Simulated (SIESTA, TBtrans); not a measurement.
# 21 atomic layers of CdS(001), S-terminated, between Au(100) leads (relaxed at zero bias, lead layers held): electron transport, part 3 of 3

A study of how the conductance of 21 atomic layers of CdS(001), S-terminated, between Au(100) leads (relaxed at zero bias, lead layers held) changes with the level of theory. The current runs along the third cell vector; the first and last atoms are layers of the leads.

SIESTA 5.4.2 and TBtrans 5.4.2; PBE, numerical atomic orbitals (DZP), PseudoDojo norm-conserving files converted to PSML; other levels are named step by step (the session's first sound run).

So far, conductance (G₀): step 5 (T(E) at 0 V, case PBE, DZP, periodic) 4.5e-4. Also open channels of the lead: step 5 1.83.

## Step 7: T(E) at 0 V, case basis SZP

This step: PBE, numerical atomic orbitals (SZP), PseudoDojo norm-conserving files converted to PSML; Hamiltonian of the periodic cell between leads' self-energies (TBtrans 5.4.2).

TBT.fdf

```
TS.Voltage 0 eV
TBT.HS DEV.TSHS
%block TBT.k
  8 0 0 0.0
  0 8 0 0.0
  0 0 1 0.0
%endblock TBT.k
%block TBT.Contour.line
  from -1.02 eV to 1.02 eV
  delta 0.04 eV
  method mid-rule
%endblock TBT.Contour.line
TBT.T.Bulk true
TBT.DOS.Gf true
TBT.T.Eig 3
TBT.Elecs.Eta 0.0001 eV
%include DEV.fdf
```

Launch:

```console
$ OMP_NUM_THREADS=1 mpirun -n 4 tbtrans TBT.fdf > szp.tbt0.out
```

Log:

```text
[set-up: chosen lines alone; mixer, timer, moment and ruler lines and repeats of a warning are left out throughout]
                           *  WELCOME TO TBtrans  *
reinit: Reading from file TBT.fdf
reinit: System Label: DEV
tbt: Number of transport k-points = 34
tbt: Electronic temperature (reference)             =  300.0000 K
tbt: No applied bias
tbt:           >> Electrodes <<
tbt: >> Left
tbt:   Chemical shift                               =    0.000000 eV
tbt:   Electronic temperature                       =  300.000000 K
[...]
tbt:   Electronic temperature                       =  300.000000 K
tbt:   Electrode self-energy imaginary Eta          =  0.1000E-03 eV
ts:              >> TBtrans contour <<
 Left principal cell is perfect!
 Right principal cell is perfect!
Region (31): [A]-device
  [ 9 -- 39 ]
  [ 1 -- 8 ]
  [ 9 -- 14 ]
  [ 40 -- 47 ]
  [ 34 -- 39 ]
Region (7): [TRI] device region
tbt: [memory] sum of electrode and sparse: 6.535 MB
tbt: Estimated file size of DEV.TBT.nc: 3.798 MB
[...]
Currents (ensure entire Fermi function window):
Left -> Right, V [V] / I [A]:  0.00000     V /  0.00000     A
Left -> Right, V [V] / P [W]:  0.00000     V /  0.00000     W
```

The job ended after 71 s (4 MPI ranks of Intel Xeon Platinum 8259CL at 2.50GHz (Skylake/Cascade Lake), shared host; peak memory 0.21 GiB).

This step gave:

* transmission at the Fermi level: 3.95e-5
* open channels of the lead: 1.828
* conductance: 4.13e-5 G₀
* conductance per area: 1.84e10 S/m²
* thermopower: -36.88 μV/K

One spin. Table of transmission by energy, zero at the Fermi level:

energy (eV), log10 transmission and a bar from the least value:
```
   -1.000       -3.8 ########
   -0.920       -4.1 ######
   -0.800       -4.4 ###
   -0.720       -4.5 ##
   -0.600       -4.7 #
   -0.520       -4.7 
   -0.440       -4.8 
   -0.320       -4.8 
   -0.240       -4.7 
   -0.160       -4.6 #
   -0.040       -4.5 ##
    0.000       -4.4 ###
    0.040       -4.3 ####
    0.160       -4.0 ######
    0.240       -3.7 #########
    0.320       -3.3 ############
    0.440       -2.3 #####################
    0.480       -1.9 ########################
    0.520       -1.9 #######################
    0.600       -2.4 ###################
    0.720       -2.6 ##################
    0.800       -2.5 ##################
    0.920       -2.0 #######################
    1.000       -1.1 ##############################
```

The conductance is 4.1e-5 G0, 0.092 times that of the case PBE, DZP, periodic. At the Fermi level one eigenchannel carries it, with T = 3.9e-5 (means over the transverse mesh). The thermopower is negative, since T(E) rises through the Fermi level. A single transverse k-point gives 100 % of T at the Fermi level, so the value hangs on the mesh. By hand: Mott's formula S = −(π²k²T/3e) d ln T/dE has the factor 7.33 µV/K × eV at 300 K; T(−0.05 eV) = 3.21e-5 and T(+0.05 eV) = 5.11e-5 give a slope of 4.66 per eV and S ≈ -34.1 µV/K, against -36.9 from the full integral. Per area that is a resistance of 54.3 Ω µm².

## Step 8: Levels compared

This step: transmission of one junction over levels of basis, functional and code, with cost (SIESTA post-processed).

The levels are set side by side. They share one geometry, unless a row names other leads, so they differ by the settings that each row names.

Times from shared hosts. Ladder, by row:

```csv
level,program,"T at E_F, sum over listed spins",conductance (G0),r.m.s. of T(E) from the first row,"core-minutes, all zero-bias steps"
"PBE, DZP, periodic",TBtrans,3.86e-4,4.50e-4,0,92.49
basis SZP,TBtrans,3.95e-5,4.13e-5,0.01475,33.35
```

1e-10 stands for smaller values and for energies where a level's lead has no channel. Table of transmission by energy, zero at the Fermi level:

```csv
energy (eV),"PBE, DZP, periodic",basis SZP
-1.000,5.4e-4,1.5e-4
-0.960,3.9e-4,1.1e-4
-0.880,2.3e-4,6.4e-5
-0.840,1.8e-4,5.2e-5
-0.800,1.5e-4,4.3e-5
-0.720,1.1e-4,3.1e-5
-0.680,9.7e-5,2.7e-5
-0.640,8.8e-5,2.4e-5
-0.560,7.6e-5,2.0e-5
-0.520,7.3e-5,1.9e-5
-0.440,7.2e-5,1.7e-5
-0.400,7.3e-5,1.7e-5
-0.360,7.7e-5,1.7e-5
-0.280,9.0e-5,1.8e-5
-0.240,1.0e-4,1.9e-5
-0.200,1.2e-4,2.1e-5
-0.120,1.7e-4,2.5e-5
-0.080,2.1e-4,2.9e-5
-0.040,2.8e-4,3.3e-5
0.000,3.9e-4,3.9e-5
0.040,5.6e-4,4.8e-5
0.080,8.8e-4,6.0e-5
0.120,0.00149,7.7e-5
0.200,0.00600,1.4e-4
0.240,0.0125,2.1e-4
0.280,0.0152,3.2e-4
0.360,0.00692,1.0e-3
0.400,0.00515,0.00214
0.440,0.00434,0.00558
0.520,0.00417,0.0124
0.560,0.00466,0.00647
0.640,0.00755,0.00299
0.680,0.0110,0.00257
0.720,0.0180,0.00247
0.800,0.0692,0.00306
0.840,0.0350,0.00400
0.880,0.0240,0.00595
0.960,0.0216,0.0258
1.000,0.0264,0.0774
```

## Step 9: What came out

| Item | Value |
| --- | --- |
| conductance, PBE, DZP, periodic | 4.5e-4 G₀ |
| conductance, basis SZP | 4.1e-5 G₀ |
| largest force component left on a free atom in the relaxation shown, at its settings | 0.0905 eV/Å |

In words: The conductance is 4.5e-4 G0 by PBE, DZP, periodic and spans 4.1e-5 (basis SZP) to 4.5e-4 G0 (PBE, DZP, periodic) over the 2 levels of the ladder counted here; side tests aren't counted. So the choice decides the result. In the case PBE, DZP, periodic the junction passes 0.025 % of what the lead's channels allow, which is tunnelling. Among rungs that give a conductance the cost spans 33 to 92 core-minutes on shared hosts, where costs within about 30 % count as alike and the number of cycles enters too; no other level comes within 10 % of the conductance by PBE, DZP, periodic. The transverse mesh and the energy step were not refined, so the conductance is not shown to be converged. The barrier is strained to the lead's lattice, with one termination and registry; semilocal functionals give it too small a gap. Spin-orbit coupling is left out. Of the session's 8 records, 1 is not shown: repeated electrode runs and relaxations, cycles of the same form as earlier ones, some side tests of settings, or summaries that rest on unsound runs.

[Logs are printed without paths, hosts, clocks, repeated set-up lines and the standing remarks that a program may print on its own settings, such as how far it seeks lower states.]

[Hosts, paths, dates, database ids (printed as entryN), source tags and the programs' standing remarks are cut or masked in the printed files.]

[The hand estimate by Mott's formula is printed only where it lies within 25 % of the full integral.]
